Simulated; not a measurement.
## Rh(100) / 5 layers LiF / Rh(100): current against voltage

How much leaks through the barrier in Rh(100) / 5 layers LiF / Rh(100)?

Program: an electronic-structure code. Level of theory: plane-wave DFT, PBE+D3(BJ), PAW files; relaxation of a short slab with its lowest layers held; PAW set soft_1, in the first sound run; inputs show where later runs differ. Results are calculated unless marked as measured.

## Step 1: Set-up

The cell holds 18 atoms: 8 Rh, 5 F and 5 Li. Cell: a = 2.689 Å, b = 2.689 Å, c = 40.733 Å, α = 90.0°, β = 90.0°, γ = 90.0°. It derives from LiF and Rh. Vacuum lies along c.

## Step 2: Relaxation of a short slab

The distances at the junction aren't known in advance. A short slab of four layers a side finds them cheaply; its lowest layers are held. D3(BJ) dispersion is added in case the barrier binds weakly; it also acts between the metal's atoms, where it tends to overbind.

Contents of input.yaml:

```yaml
crystal:
  lattice:
    - [2.6891977995, 0.0, 0.0]
    - [0.0, 2.6891977995, 0.0]
    - [0.0, 0.0, 40.7332283742]
  atoms:
    - { symbol: Rh, position: [0.5, 0.5, 0.1472998886] }
    - { symbol: Rh, position: [0.0, 0.0, 0.1939829057] }
    - { symbol: Rh, position: [0.5, 0.5, 0.2406659229] }
    - { symbol: Rh, position: [0.0, 0.0, 0.2873489401] }
    - { symbol: F, position: [0.0, 0.0, 0.3585438862] }
    - { symbol: Li, position: [0.5, 0.5, 0.3585438862] }
    - { symbol: F, position: [0.5, 0.5, 0.410859457] }
    - { symbol: Li, position: [0.0, 0.0, 0.410859457] }
    - { symbol: F, position: [0.0, 0.0, 0.4631750279] }
    - { symbol: Li, position: [0.5, 0.5, 0.4631750279] }
    - { symbol: F, position: [0.5, 0.5, 0.5154905987] }
    - { symbol: Li, position: [0.0, 0.0, 0.5154905987] }
    - { symbol: F, position: [0.0, 0.0, 0.5678061695] }
    - { symbol: Li, position: [0.5, 0.5, 0.5678061695] }
    - { symbol: Rh, position: [0.0, 0.0, 0.6390011156] }
    - { symbol: Rh, position: [0.5, 0.5, 0.6856841328] }
    - { symbol: Rh, position: [0.0, 0.0, 0.73236715] }
    - { symbol: Rh, position: [0.5, 0.5, 0.7790501672] }
kpoints:
  mp_grid: { grid: [9, 9, 1] }
hamiltonian:
  xc: pbe
  dispersion: d3bj
  pseudopotentials: { kind: paw, paw: { folder: soft_1 } }
scf:
  occupations: { method: fermi_dirac, width: 0.1 }
relax:
  f_tol: 0.03
  max_steps: 80
  constraints: [{ sites: [0, 1] }]
output:
  write_potential: true
  write_density: true
  volumetric_format: npy
```

Launch:

```
$ dft run input.yaml --threads 4 --pin off --max-ram 15360MiB --backend cpu --events-out ev --progress --plain --runs-dir out
```

Numbers of over 12 decimals in the logs are rounded to 6 here.

Log:

```text
Warning: crystal.symmetry: narrowed to the stabiliser of the relax constraints — unitary ops 16 → 8; lowered at sites 0, 1, 16, 17 (the operations that carried what is held of a site onto what its image site leaves free; the constrained walk keeps no symmetry that its constraints do not admit)
Engine: dft, aarch64-unknown-linux-gnu
Pseudopotentials: kind: paw
Pseudopotential: Rh, paw, valence charge 17, recommended cutoff 420 eV (normal), soft_1/Rh.paw
Pseudopotential: F, paw, valence charge 7, recommended cutoff 420 eV (normal), soft_1/F.paw
Pseudopotential: Li, paw, valence charge 3, recommended cutoff 420 eV (normal), soft_1/Li.paw
Functional definition: PBE
  parameter kappa = 0.804
  parameter beta = 0.066725
  exchange = pbe_x(kappa = kappa, mu = beta*pi^2/3)
  correlation = pbe_c(beta = beta)
Crystal: 18 atoms, lattice volume = 294.574 Å³
Basis set: ecut = 420 eV, 5845 PW (Γ), exchange–correlation on 36×36×576 points (8 copies of the dense FFT grid, shifted against one another)
Bands: 112, of which v1, the nominal top of the filled ones, is band 93 counted from 1 (92 counted from 0)
Symmetry: 8 space group operations
k-points: 15 of 81
Non-local potential: Rh, projectors of the file, l = 0: 3, l = 1: 2, l = 2: 2, l = 3: 1
Non-local potential: F, projectors of the file, l = 0: 2, l = 1: 2, l = 2: 1
Non-local potential: Li, projectors of the file, l = 0: 3, l = 1: 2, l = 2: 1
PAW form: soft (Blöchl's): semilocal exchange-correlation on the pseudo side does not see the compensation charge
PAW one-centre angular grid: Rh, 590 points (default); XC on 64 Gauss nodes
PAW one-centre angular grid: F, 110 points (default); XC on 64 Gauss nodes
PAW one-centre angular grid: Li, 110 points (default); XC on 96 Gauss nodes
Initial density: superposition of atomic densities (neutral atoms: chi_scale 0, normalization atom)
Initial wavefunctions: pseudopotential atomic-orbital guess
Functional: x = pbe(κ = 0.804, μ = 0.219515), c = pbe(β = 0.066725)
SCF iter   1: F=—  HF=-56313.121374 eV  |F-HF|=—  |Δ(HF+E_count)|=         —  Δρ=9.05e-2  dr2=5.32e1  ethr=3.10e-3  ⟨swp⟩=6.8  Hψ=6577  notcnv=0  defer=18
preconditioner: auto → LDOS  [metal: Δε(μ)=0.015 eV  Ē_g=8.211 eV  σ=0.100 eV  W_gap=0.04  n_scr=84 (ndim 8)  ℏωp=21.9 eV  f_vac=0.291  D(μ)=14.96/eV (n_scr^D=138)  β→1.0]
SCF iter   2: F=—  HF=-56315.291036 eV  |F-HF|=—  |Δ(HF+E_count)|=    2.17e0  Δρ=1.24e-1  dr2=3.23e1  ethr=3.10e-3  ⟨swp⟩=3.8  Hψ=4605  notcnv=0  defer=44
SCF iter   3: F=—  HF=-56305.767704 eV  |F-HF|=—  |Δ(HF+E_count)|=    9.52e0  Δρ=1.91e-2  dr2=1.54e0  ethr=3.10e-3  ⟨swp⟩=2.5  Hψ=3681  notcnv=0  defer=61
SCF iter   4: F=—  HF=-56305.534818 eV  |F-HF|=—  |Δ(HF+E_count)|=   2.33e-1  Δρ=8.22e-3  dr2=1.87e-1  ethr=8.28e-4  ⟨swp⟩=2.5  Hψ=2972  notcnv=0  defer=75
SCF iter   5: F=—  HF=-56305.496403 eV  |F-HF|=—  |Δ(HF+E_count)|=   3.84e-2  Δρ=2.18e-3  dr2=3.48e-2  ethr=1.00e-4  ⟨swp⟩=2.0  Hψ=2961  notcnv=0  defer=81
SCF iter   6: F=—  HF=-56305.496766 eV  |F-HF|=—  |Δ(HF+E_count)|=   3.63e-4  Δρ=1.41e-3  dr2=7.56e-3  ethr=1.87e-5  ⟨swp⟩=2.0  Hψ=2421  notcnv=0  defer=81
SCF iter   7: F=—  HF=-56305.495884 eV  |F-HF|=—  |Δ(HF+E_count)|=   8.82e-4  Δρ=7.45e-4  dr2=1.32e-3  ethr=4.06e-6  ⟨swp⟩=2.6  Hψ=2502  notcnv=0  defer=81
SCF iter   8: F=—  HF=-56305.495594 eV  |F-HF|=—  |Δ(HF+E_count)|=   2.90e-4  Δρ=1.50e-4  dr2=8.08e-5  ethr=7.08e-7  ⟨swp⟩=2.5  Hψ=2565  notcnv=0  defer=81
SCF iter   9: F=-56305.495596 eV  HF=-56305.495608 eV  |F-HF|=1.22e-5  |Δ(HF+E_count)|=   1.38e-5  Δρ=7.33e-5  dr2=2.09e-5  ethr=1.21e-8  ⟨swp⟩=12.1  Hψ=15963  notcnv=0
SCF 1 converged in 9 iterations: F = -56305.495596 eV  dr2 = 2.09e-5
  greatest PAW one-centre occupation: 1.000 electrons in one spin orbital (limit 2), on the Rh atom at site 2 (counted from 0), in its partial waves of l = 0
relax step   1: F+E_penalty+E_count = -56305.49559552 eV  Δ(F+E_penalty+E_count) = +0.000e0 eV  max|allowed force component| = 4.156e-1 eV/Å  Δτ_max = 0.0000 Å  (9 SCF iters, dr2 threshold 2.25e-5 eV, accepted)
Initial density: handed on by an earlier stage of this run
Initial wavefunctions: those handed on with the density
SCF iter   1: F=—  HF=-56305.633541 eV  |F-HF|=—  |Δ(HF+E_count)|=         —  Δρ=1.72e-2  dr2=1.01e1  ethr=3.10e-3  ⟨swp⟩=5.4  Hψ=4542  notcnv=0  defer=25
preconditioner: auto → LDOS  [metal: Δε(μ)=0.025 eV  Ē_g=9.216 eV  σ=0.100 eV  W_gap=0.06  n_scr=84 (ndim 8)  ℏωp=22.9 eV  f_vac=0.299  D(μ)=16.97/eV (n_scr^D=156)  β→1.0]
SCF iter   2: F=—  HF=-56305.564948 eV  |F-HF|=—  |Δ(HF+E_count)|=   6.86e-2  Δρ=5.39e-3  dr2=3.69e-1  ethr=3.10e-3  ⟨swp⟩=2.0  Hψ=2029  notcnv=0  defer=40
SCF iter   3: F=—  HF=-56305.551449 eV  |F-HF|=—  |Δ(HF+E_count)|=   1.35e-2  Δρ=4.88e-3  dr2=7.20e-2  ethr=1.98e-4  ⟨swp⟩=2.1  Hψ=3030  notcnv=0  defer=61
SCF iter   4: F=—  HF=-56305.538032 eV  |F-HF|=—  |Δ(HF+E_count)|=   1.34e-2  Δρ=1.01e-3  dr2=9.81e-3  ethr=3.87e-5  ⟨swp⟩=2.7  Hψ=3142  notcnv=0  defer=61
SCF iter   5: F=—  HF=-56305.537367 eV  |F-HF|=—  |Δ(HF+E_count)|=   6.64e-4  Δρ=4.85e-4  dr2=2.56e-3  ethr=5.27e-6  ⟨swp⟩=2.7  Hψ=2577  notcnv=0  defer=57
SCF iter   6: F=—  HF=-56305.537218 eV  |F-HF|=—  |Δ(HF+E_count)|=   1.49e-4  Δρ=2.61e-4  dr2=4.53e-4  ethr=1.37e-6  ⟨swp⟩=2.0  Hψ=2173  notcnv=0  defer=57
SCF iter   7: F=—  HF=-56305.537201 eV  |F-HF|=—  |Δ(HF+E_count)|=   1.66e-5  Δρ=7.18e-5  dr2=3.02e-5  ethr=2.44e-7  ⟨swp⟩=1.9  Hψ=2159  notcnv=0  defer=57
SCF iter   8: F=-56305.537202 eV  HF=-56305.537205 eV  |F-HF|=3.08e-6  |Δ(HF+E_count)|=   4.13e-6  Δρ=2.08e-5  dr2=4.12e-6  ethr=5.80e-9  ⟨swp⟩=11.7  Hψ=13950  notcnv=0
SCF 2 converged in 8 iterations: F = -56305.537202 eV  dr2 = 4.12e-6
  greatest PAW one-centre occupation: 1.000 electrons in one spin orbital (limit 2), on the Rh atom at site 16 (counted from 0), in its partial waves of l = 0
relax step   2: F+E_penalty+E_count = -56305.53720221 eV  Δ(F+E_penalty+E_count) = -4.161e-2 eV  max|allowed force component| = 1.606e-1 eV/Å  Δτ_max = 0.1919 Å  (8 SCF iters, dr2 threshold 1.08e-5 eV, accepted)
SCF iter   1: F=—  HF=-56305.708554 eV  |F-HF|=—  |Δ(HF+E_count)|=         —  Δρ=1.99e-2  dr2=1.30e1  ethr=3.10e-3  ⟨swp⟩=5.3  Hψ=4442  notcnv=0  defer=27
preconditioner: auto → LDOS  [metal: Δε(μ)=0.019 eV  Ē_g=9.245 eV  σ=0.100 eV  W_gap=0.05  n_scr=84 (ndim 8)  ℏωp=22.9 eV  f_vac=0.301  D(μ)=16.82/eV (n_scr^D=156)  β→1.0]
SCF iter   2: F=—  HF=-56305.604551 eV  |F-HF|=—  |Δ(HF+E_count)|=   1.04e-1  Δρ=7.04e-3  dr2=5.56e-1  ethr=3.10e-3  ⟨swp⟩=2.0  Hψ=2050  notcnv=0  defer=49
SCF iter   3: F=—  HF=-56305.581159 eV  |F-HF|=—  |Δ(HF+E_count)|=   2.34e-2  Δρ=6.11e-3  dr2=1.19e-1  ethr=2.99e-4  ⟨swp⟩=2.0  Hψ=2986  notcnv=0  defer=65
SCF iter   4: F=—  HF=-56305.559332 eV  |F-HF|=—  |Δ(HF+E_count)|=   2.18e-2  Δρ=1.35e-3  dr2=1.50e-2  ethr=6.41e-5  ⟨swp⟩=2.7  Hψ=3090  notcnv=0  defer=65
SCF iter   5: F=—  HF=-56305.558475 eV  |F-HF|=—  |Δ(HF+E_count)|=   8.57e-4  Δρ=6.44e-4  dr2=4.37e-3  ethr=8.09e-6  ⟨swp⟩=2.7  Hψ=2482  notcnv=0  defer=65
SCF iter   6: F=—  HF=-56305.558212 eV  |F-HF|=—  |Δ(HF+E_count)|=   2.63e-4  Δρ=3.33e-4  dr2=7.26e-4  ethr=2.35e-6  ⟨swp⟩=2.0  Hψ=2303  notcnv=0  defer=65
SCF iter   7: F=—  HF=-56305.558511 eV  |F-HF|=—  |Δ(HF+E_count)|=   2.99e-4  Δρ=8.10e-5  dr2=5.16e-5  ethr=3.90e-7  ⟨swp⟩=1.9  Hψ=2057  notcnv=0  defer=56
SCF iter   8: F=—  HF=-56305.558515 eV  |F-HF|=—  |Δ(HF+E_count)|=   3.41e-6  Δρ=2.48e-5  dr2=4.08e-6  ethr=2.78e-8  ⟨swp⟩=2.0  Hψ=2281  notcnv=0  defer=56
SCF iter   9: F=-56305.558515 eV  HF=-56305.558515 eV  |F-HF|=6.78e-7  |Δ(HF+E_count)|=   6.62e-7  Δρ=7.83e-6  dr2=8.82e-7  ethr=8.67e-10  ⟨swp⟩=10.9  Hψ=13162  notcnv=0
SCF 3 converged in 9 iterations: F = -56305.558515 eV  dr2 = 8.82e-7
  greatest PAW one-centre occupation: 1.000 electrons in one spin orbital (limit 2), on the Rh atom at site 15 (counted from 0), in its partial waves of l = 0
relax step   3: F+E_penalty+E_count = -56305.55851451 eV  Δ(F+E_penalty+E_count) = -2.131e-2 eV  max|allowed force component| = 9.930e-2 eV/Å  Δτ_max = 0.1948 Å  (9 SCF iters, dr2 threshold 1.61e-6 eV, accepted)
[...]
relax step   4: F+E_penalty+E_count = -56305.57542199 eV  Δ(F+E_penalty+E_count) = -1.691e-2 eV  max|allowed force component| = 9.492e-2 eV/Å  Δτ_max = 0.1951 Å  (10 SCF iters, dr2 threshold 1.47e-6 eV, accepted)
[...]
relax step   5: F+E_penalty+E_count = -56305.58924582 eV  Δ(F+E_penalty+E_count) = -1.382e-2 eV  max|allowed force component| = 5.732e-2 eV/Å  Δτ_max = 0.1900 Å  (9 SCF iters, dr2 threshold 3.44e-6 eV, accepted)
[...]
relax step   6: F+E_penalty+E_count = -56305.59528355 eV  Δ(F+E_penalty+E_count) = -6.038e-3 eV  max|allowed force component| = 4.982e-2 eV/Å  Δτ_max = 0.1952 Å  (10 SCF iters, dr2 threshold 1.20e-6 eV, accepted)
[...]
relax step   7: F+E_penalty+E_count = -56305.59590278 eV  Δ(F+E_penalty+E_count) = -6.192e-4 eV  max|allowed force component| = 2.162e-2 eV/Å  Δτ_max = 0.0376 Å  (7 SCF iters, dr2 threshold 9.05e-7 eV, accepted)
iter 1 solved again at ethr=2.71e-10 eV; its pass at ethr=3.10e-3 eV (dr2=5.05e-7 eV) is discarded
SCF iter   1: F=—  HF=-56305.596383 eV  |F-HF|=—  |Δ(HF+E_count)|=         —  Δρ=1.17e-5  dr2=5.09e-7  ethr=2.71e-10  ⟨swp⟩=2.0  Hψ=4350  notcnv=0  defer=82
preconditioner: auto → LDOS  [metal: Δε(μ)=0.031 eV  Ē_g=9.426 eV  σ=0.100 eV  W_gap=0.08  n_scr=84 (ndim 8)  ℏωp=22.9 eV  f_vac=0.315  D(μ)=16.93/eV (n_scr^D=156)  β→1.0]
SCF iter   2: F=—  HF=-56305.595903 eV  |F-HF|=—  |Δ(HF+E_count)|=   4.80e-4  Δρ=1.12e-5  dr2=5.54e-7  ethr=2.71e-10  ⟨swp⟩=3.0  Hψ=3106  notcnv=0  defer=82
SCF iter   3: F=—  HF=-56305.595903 eV  |F-HF|=—  |Δ(HF+E_count)|=   9.70e-8  Δρ=5.10e-6  dr2=2.37e-7  ethr=2.71e-10  ⟨swp⟩=2.3  Hψ=2538  notcnv=0  defer=82
SCF iter   4: F=-56305.595903 eV  HF=-56305.595903 eV  |F-HF|=3.00e-8  |Δ(HF+E_count)|=   4.83e-8  Δρ=3.42e-6  dr2=7.78e-8  ethr=5.38e-11  ⟨swp⟩=8.3  Hψ=11503  notcnv=0
SCF 8 converged in 4 iterations: F = -56305.595903 eV  dr2 = 7.78e-8
relax step   8: F+E_penalty+E_count = -56305.59590317 eV  Δ(F+E_penalty+E_count) = -3.888e-7 eV  max|allowed force component| = 2.172e-2 eV/Å  Δτ_max = 0.0000 Å  (4 SCF iters, accepted)
NSCF: frozen V_eff on 15 k-points
the band table was solved once a step of the walk had ended and its energy, with any forces and stress, was formed, with the checks that follow a solve (8635 applications of the Hamiltonian). They found nothing against the state; the energy, forces and stress were not computed again (output.eigenvalues in the input reference)
WARN: The output density's exchange-correlation potential varies sharply where the density is thin. Do not read a vacuum level from v_tot or v_xc, or from such a field of the output density. On a cell that repeats whose density bears no net charge and no dipole along the vacuum's axis use v_es (v_loc + v_h of the components); under efield.dipole_correction with no amplitude use v_es + v_field, which holds any externa [...]
SCF converged after 4 iterations
Free energy (F): -56305.595903 eV
Harris-Foulkes:  -56305.595903 eV  (|F-HF|=3.00e-8)
Internal energy: -56305.065079 eV  (E = F + TS)
E sigma→0 (E₀):  -56305.330491 eV
Entropy (-TS):   -0.530824 eV (-29.490 meV/atom)
Fermi energy:    7.994801 eV
--- Per-component energies (eV) ---
  E_band       = -3045.593744
  E_kinetic    = 5379.271897
  E_local      = -261529.739835  (includes V_loc(G=0)·N_el)
  E_nonlocal   = 2733.369739
  E_hartree    = 127859.773953
  E_xc         = -2045.544707
  E_vxc        = -2578.851738  (∫ρ·V_xc dr)
  E_paw        = -29976.469567  (= ΣΔE_a)
  E_vpaw       = -2769.194338  (= ΣTr[D̂ρ^β])
  E_aug_tail   = 0.005449  (compensation charges beyond the density's cutoff)
  E_ewald      = 101280.260742
  E_disp       = -5.992751  (pairwise vdW)
  E_smearing   = -0.530824  (= −TS)
  E_closure    = -0.000000  (closes the sum)
  Σ components = -56305.595903   (vs F -56305.595903, Δ=0.00e0)
--- Forces (eV/Å), atoms counted from 1 ---
  atom   1  Rh    -0.00000000     0.00000000     0.40546901
  atom   2  Rh     0.00000000     0.00000000    -0.39510618
  atom   3  Rh    -0.00000000     0.00000000    -0.00487383
  atom   4  Rh     0.00000000     0.00000000    -0.02011089
  atom   5  F      0.00000000     0.00000000     0.02171946
  atom   6  Li     0.00000000     0.00000000     0.00143993
  atom   7  F     -0.00000000     0.00000000    -0.01823897
  atom   8  Li     0.00000000     0.00000000     0.00552195
  atom   9  F     -0.00000000     0.00000000    -0.01707814
  atom  10  Li    -0.00000000     0.00000000     0.01418079
  atom  11  F      0.00000000     0.00000000    -0.01813580
  atom  12  Li     0.00000000     0.00000000     0.02092702
  atom  13  F      0.00000000     0.00000000     0.01540308
  atom  14  Li    -0.00000000     0.00000000    -0.00561933
  atom  15  Rh    -0.00000000     0.00000000    -0.00198367
  atom  16  Rh     0.00000000     0.00000000    -0.00366867
  atom  17  Rh    -0.00000000     0.00000000     0.00115965
  atom  18  Rh     0.00000000     0.00000000    -0.00095685
  max |Σ_I F_I| component: 4.85e-5 eV/Å
--- Band table (eV; the first three rows and the last of 15) ---
  k-point 0: bands = [... 89 lower, 7.6915, 7.7738, 7.8075, 7.8075, 7.8161, 7.8161, 8.4215, 8.4351, ... 15 higher]
  k-point 1: bands = [... 89 lower, 7.2540, 7.2550, 7.4653, 7.4708, 8.1113, 8.1295, 8.1603, 8.1651, ... 15 higher]
  k-point 2: bands = [... 89 lower, 7.2021, 7.2092, 7.3815, 7.3838, 7.7941, 7.8050, 7.9526, 7.9605, ... 15 higher]
  k-point 14: bands = [... 89 lower, 8.5688, 8.5793, 8.7529, 8.7821, 9.1407, 9.1638, 9.2628, 9.2944, ... 15 higher]
--- Relaxed structure (8 steps of the walk, 8 accepted, 0 SCFs on fresh bases) ---
  F+E_penalty+E_count = -56305.59590317 eV   max|allowed force component| = 2.172e-2 eV/Å
  atoms:
    - { symbol: Rh, position: [0.5, 0.5, 0.147300] }
    - { symbol: Rh, position: [0.0, 0.0, 0.193983] }
    - { symbol: Rh, position: [0.5, 0.5, 0.240652] }
    - { symbol: Rh, position: [0, 0.0, 0.286111] }
    - { symbol: F, position: [0, 0.0, 0.350309] }
    - { symbol: Li, position: [0.5, 0.5, 0.349390] }
    - { symbol: F, position: [0.5, 0.5, 0.401385] }
    - { symbol: Li, position: [0, 0.0, 0.401342] }
    - { symbol: F, position: [0, 0.0, 0.452401] }
    - { symbol: Li, position: [0.5, 0.5, 0.452199] }
    - { symbol: F, position: [0.5, 0.5, 0.503401] }
    - { symbol: Li, position: [0, 0.0, 0.503023] }
    - { symbol: F, position: [0, 0.0, 0.554289] }
    - { symbol: Li, position: [0.5, 0.5, 0.554889] }
    - { symbol: Rh, position: [0, 0.0, 0.618684] }
    - { symbol: Rh, position: [0.5, 0.5, 0.664076] }
    - { symbol: Rh, position: [0, 0.0, 0.711026] }
    - { symbol: Rh, position: [0.5, 0.5, 0.756286] }
```

It took 2.3 min on 4 threads of Arm Neoverse V1, shared host; peak memory 1.1 GiB; 8.9 min of CPU time.

This run has no spin polarisation, although Rh can carry a moment.

Step by step:

| step | energy less that of the first step (eV) | largest force component (eV/Å) |
| --- | --- | --- |
| 1 | 0.0000 | 0.4156 |
| 2 | -0.0416 | 0.1606 |
| 3 | -0.0629 | 0.0993 |
| 4 | -0.0798 | 0.0949 |
| 5 | -0.0937 | 0.0573 |
| 6 | -0.0997 | 0.0498 |
| 7 | -0.1003 | 0.0216 |
| 8 | -0.1003 | 0.0217 |

The atoms that moved most (Å):

| atom | dx | dy | dz | length |
| --- | --- | --- | --- | --- |
| Rh18 | 0.000 | 0.000 | -0.927 | 0.927 |
| Rh16 | 0.000 | 0.000 | -0.880 | 0.880 |
| Rh17 | 0.000 | 0.000 | -0.869 | 0.869 |
| Rh15 | 0.000 | 0.000 | -0.828 | 0.828 |
| F13 | 0.000 | 0.000 | -0.551 | 0.551 |
| Li14 | 0.000 | 0.000 | -0.526 | 0.526 |
| Li12 | 0.000 | 0.000 | -0.508 | 0.508 |
| F11 | 0.000 | 0.000 | -0.492 | 0.492 |

Final coordinates:

```cif
data_structure
_symmetry_space_group_name_H-M 'P 1'
_symmetry_Int_Tables_number 1
_cell_length_a 2.6892
_cell_length_b 2.6892
_cell_length_c 40.7332
_cell_angle_alpha 90.000
_cell_angle_beta 90.000
_cell_angle_gamma 90.000
_cell_volume 294.57
loop_
_atom_site_label
_atom_site_type_symbol
_atom_site_fract_x
_atom_site_fract_y
_atom_site_fract_z
_atom_site_occupancy
Rh1 Rh 0.50000 0.50000 0.14730 1
Rh2 Rh 0.00000 0.00000 0.19398 1
Rh3 Rh 0.50000 0.50000 0.24065 1
Rh4 Rh 0.00000 0.00000 0.28611 1
F5 F 0.00000 0.00000 0.35031 1
Li6 Li 0.50000 0.50000 0.34939 1
F7 F 0.50000 0.50000 0.40139 1
Li8 Li 0.00000 0.00000 0.40134 1
F9 F 0.00000 0.00000 0.45240 1
Li10 Li 0.50000 0.50000 0.45220 1
F11 F 0.50000 0.50000 0.50340 1
Li12 Li 0.00000 0.00000 0.50302 1
F13 F 0.00000 0.00000 0.55429 1
Li14 Li 0.50000 0.50000 0.55489 1
Rh15 Rh 0.00000 0.00000 0.61868 1
Rh16 Rh 0.50000 0.50000 0.66408 1
Rh17 Rh 0.00000 0.00000 0.71103 1
Rh18 Rh 0.50000 0.50000 0.75629 1
```

Numbers from this step:

- free energy: -56305.5959 eV
- energy at zero smearing: -56305.3305 eV
- Fermi energy: 7.995 eV

The largest force component on a free atom ends at 0.022 eV/Å, under the tolerance of 0.03, after 8 steps.

[end of part 1 of 2]

[Logs are printed without paths, hosts, clocks, repeated set-up lines and the standing remarks that a program may print on its own settings, such as how far it seeks lower states.]

[Hosts, paths, dates, database ids (printed as entryN), source tags and the programs' standing remarks are cut or masked in the printed files.]
